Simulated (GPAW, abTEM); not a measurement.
# WS2 monolayer, Re on a W site: independent atoms against a DFT potential

Question: image and diffraction simulations usually add up neutral spherical atoms. How large is the error for a WS2 monolayer, Re on a W site, in scanning-probe images and phase-contrast images?

The sheet lies in the middle of a cell with vacuum above and below. All numbers are calculated.

### 1. Find the equilibrium geometry

The density hangs on the geometry, so the atoms are relaxed first, from slightly displaced sites so that no symmetry traps them, in the host's fixed cell.

Settings: GPAW 26.7.0, PBE, 400 eV, 1×1×1 k-points, Fermi–Dirac width 0.05 eV, spin-polarised, BFGS to 0.05 eV/Å.

```console
$ OMP_NUM_THREADS=1 mpirun -n 4 gpaw python run.py > gpaw.log
```

```text
BFGS:    0     -264.068933        1.359689
BFGS:    1     -264.251475        0.733250
BFGS:    2     -264.358892        0.255290
BFGS:    3     -264.371974        0.211947
...
BFGS:    7     -264.396848        0.068453
BFGS:    8     -264.397835        0.056456
BFGS:    9     -264.398350        0.039775
cell  9.5400 11.0158 12.3400  90.00 90.00 90.00
```

After 9 steps the energy has changed by -0.329 eV; the last force printed is 0.040 eV/Å. It took 7.3 min on 4 cores of Intel(R) Xeon(R) Platinum 8375C CPU @ 2.90GHz (Ice Lake) (shared host), peak memory 1.9 GiB.

Shortest distances after relaxation: Re–S 2.392 Å, S–W 2.408 Å, S–S 3.090 Å, W–W 3.147 Å.

### 2. Density and charge transfer

Fast electrons feel the potential of the nuclei and of all the electrons, so the PAW density is rebuilt with its core regions. Subtracting spherical free atoms from the same code cancels the cores and leaves the deformation density Δρ, the part due to bonding.

Settings: PBE, 500 eV, 2×1×1 k-points, Fermi–Dirac width 0.05 eV, spin-polarised; supercell of 36 atoms.

```console
$ OMP_NUM_THREADS=1 mpirun -n 4 gpaw python run.py > gpaw.log
```

```text
|iter:   1|       0s | -267.509855 | +0.28 |       |  +3.6003|
|iter:   2|      13s | -268.002179 | -0.89 | -1.09 |  +3.4262|
|iter:   3|      27s | -266.062070 | -1.14 | -1.15 |  +2.2292|
...
|iter:  17|     221s | -264.701876c| -6.87 | -4.56c|  +0.0011|
|iter:  18|     235s | -264.701873c| -7.26 | -4.94c|  +0.0007|
|iter:  19|     250s | -264.701867c| -7.49c| -5.13c|  +0.0004|
```

```text
grid (100, 120, 128)  electrons 1273.000  moved by bonding 8.083 e
deformation density beyond 0.5 A of the nuclei: max 0.325, min -0.179 e/A^3
```

Deformation density in a plane through the shortest contact of the Re atom at the origin, in 0.01 e/Å³ (clipped at ±99); x from -1.6 to 4.0 Å, y from 2.4 down to -2.4 Å:

```text
 -1  -1   0   2   3   .   .  -1   5   3   2   3   3   1  -3  -6
 -1  -1  -1   0   0   .   .  -2   5   3   2   3   2   1  -1  -1
 -1  -1   0   3   9   9   0   0   1   0   2   3   1  -1  -2  -2
 -1   0   1   4   8  10   5   0  -1   0   4   5   2  -1  -2  -2
  0   1   2   7  -2  -6  -2  -1   0   0   2   4   0  -3  -3  -2
 -1  -1  -2  24   .  -4  -1   1   6  -3 -10   .  -8  -5  -3  -2
 -1  -5 -14 -12   .   . -16   2  13   3   .   .  -4  -2  -2  -1
 -1  -2  -4   9   .  25  11   4  10   5  -2   .  12   4   0  -1
  1   2   0  -5 -15   2   4   2   3   1   1   6   7   3   0   0
  2   3   1  -3  -5  -1   1   0  -1  -1  -1   1   1   1   0   0
  2   1   0  -1  -1   0   0  -1  -1  -1  -1   0   0   0   0   0
  2   0  -1  -2  -2  -1  -1  -1  -1  -1  -1   0   0   0   0   0
  5   1  -2  -2  -2  -2  -1  -1  -1  -1   0   0   0   0   0   0
```

Atoms in or within 0.15 Å of the plane: S (2.4, 0.0), S (0.4, 2.4), Re (0.0, 0.0) Å. Dots mark points within about 0.45 Å of a nucleus; large values next to them are atomic features.

Along the shortest contact from the Re atom at the map's origin, Re–S at 2.39 Å, Δρ is +0.10 e/Å³ at the midpoint and highest, +0.13, 1.37 Å from Re (points within 0.5 Å of a nucleus left out): a bond charge, the mark of covalency, pulled towards S. At the midpoints of other shortest contacts it is +0.11 (W–S, 2.41 Å), -0.01 (S–S, 3.09 Å), +0.02 (W–W, 3.15 Å) and +0.02 (W–Re, 3.17 Å) e/Å³. Point values carry grid noise of about 0.01 e/Å³. The moments given at the start die out. The run needed 19 iterations, 6 min.

Atoms whose charge stands out: Re36 +0.128, S30 -0.076, S31 -0.076, S25 -0.080, S32 -0.080, S33 -0.080 e; averages by element: W +0.193, S -0.094, Re +0.128 e.

### 3. Scanning probe: integrated centre of mass and ABF

The integrated centre-of-mass signal follows the projected potential of a thin sample, so it responds to any shift of charge; annular bright field is given beside it. The probe is focused on the sheet.

Settings: abTEM 1.0.9, 60 kV, 2×2×1 cells, grid 138×158, 12 slices, atoms at rest, semi-angle 30 mrad, ABF 15–30 mrad, Gaussian source blur σ = 0.25 Å; iCOM in arbitrary units. Columns, named by their atoms per repeat: Re (6.36, 5.50), S2_1st (6.36, 3.68), W_2nd (7.96, 2.76), S2_3rd (0.00, 3.67), W_far (3.18, 0.00), S2_far (1.59, 0.92), void (4.77, 10.19) Å; 'void' is a point in the widest open channel, away from the defect; 1st, 2nd and so on count shells round it.

| column | iCOM − void, atoms | bonded | change (%) | ABF, atoms (%) | bonded (%) |
| --- | --- | --- | --- | --- | --- |
| Re | 0.0382 | 0.0384 | +0.4 | 66.21 | 66.21 |
| S2_1st | 0.0356 | 0.0350 | -1.8 | 70.98 | 71.02 |
| W_2nd | 0.0382 | 0.0383 | +0.3 | 66.35 | 66.33 |
| S2_3rd | 0.0357 | 0.0349 | -2.3 | 71.07 | 71.11 |
| W_far | 0.0379 | 0.0379 | 0.0 | 67.52 | 67.49 |
| S2_far | 0.0355 | 0.0346 | -2.5 | 71.11 | 71.15 |

Against the void, S2_far changes by -2.5 % and Re by +0.4 %. Screening by site charges alone doesn't account for these signs and sizes; the redistribution between atoms, bonds and voids matters as well. At these points the largest ABF change is 0.041 % of the beam. Time: 37 s.

### 4. Phase-contrast images through focus

Defocus sets how strongly, and with which sign, the lens passes each spatial frequency; bonding changes the potential mostly at the lowest ones. Defocus counts from the exit plane, 5.9 Å below the sheet's middle.

Settings: abTEM 1.0.9, 60 kV, 1×1×1 cells, grid 120×138, 12 slices, atoms at rest, Cs -15 μm, focal spread 40 Å, aperture 35 mrad; positive defocus is underfocus. Intensity relative to vacuum, independent atoms / with bonding. Columns, named by their atoms per repeat: Re (6.36, 5.50), S2_1st (6.36, 3.68), W_2nd (7.96, 2.76), S2_3rd (0.00, 3.67), W_far (3.18, 0.00), S2_far (1.59, 0.92), void (4.77, 10.19) Å; 'void' is a point in the widest open channel, away from the defect; 1st, 2nd and so on count shells round it.

| defocus (Å) | Re | S2_1st | W_2nd | S2_3rd | W_far | void |
| --- | --- | --- | --- | --- | --- | --- |
| -200 | 1.087 / 1.087 | 0.985 / 0.990 | 1.069 / 1.068 | 0.994 / 0.998 | 1.066 / 1.065 | 1.266 / 1.261 |
| -130 | 1.115 / 1.120 | 1.063 / 1.054 | 1.114 / 1.119 | 1.065 / 1.054 | 1.113 / 1.119 | 0.608 / 0.611 |
| -50 | 0.916 / 0.919 | 0.978 / 0.972 | 0.916 / 0.919 | 0.977 / 0.970 | 0.921 / 0.924 | 0.717 / 0.720 |
| 130 | 1.054 / 1.055 | 0.985 / 0.985 | 1.070 / 1.071 | 0.985 / 0.986 | 1.073 / 1.075 | 1.062 / 1.060 |
| 200 | 1.264 / 1.270 | 1.248 / 1.235 | 1.268 / 1.274 | 1.242 / 1.230 | 1.261 / 1.267 | 0.666 / 0.672 |

The largest change at any listed point, and its share of that image's contrast range (maximum minus minimum): 0.005 (1 %) at -200 Å, 0.011 (2 %) at -130 Å, 0.007 (2 %) at -50 Å, 0.002 (1 %) at 130 Å, 0.013 (2 %) at 200 Å.

### 5. Answer

Putting the DFT potential in place of independent atoms changes iCOM column contrast by -2.5 to +0.4 % and phase contrast by up to 2 % of its range. The shortest bond, Re–S, has Δρ = +0.10 e/Å³ at its midpoint, a covalent bond charge. Limits: the bonding term is static and added to Lobato atoms; no inelastic scattering; a small supercell, so defects interact.

[Outputs are excerpts: Python notices, other lines and further rows are left out; steps that failed or that the build refused (PBEsol, TPSS) are not shown.]

[Logs are printed without paths, hosts, clocks, repeated set-up lines and the standing remarks that a program may print on its own settings, such as how far it seeks lower states.]
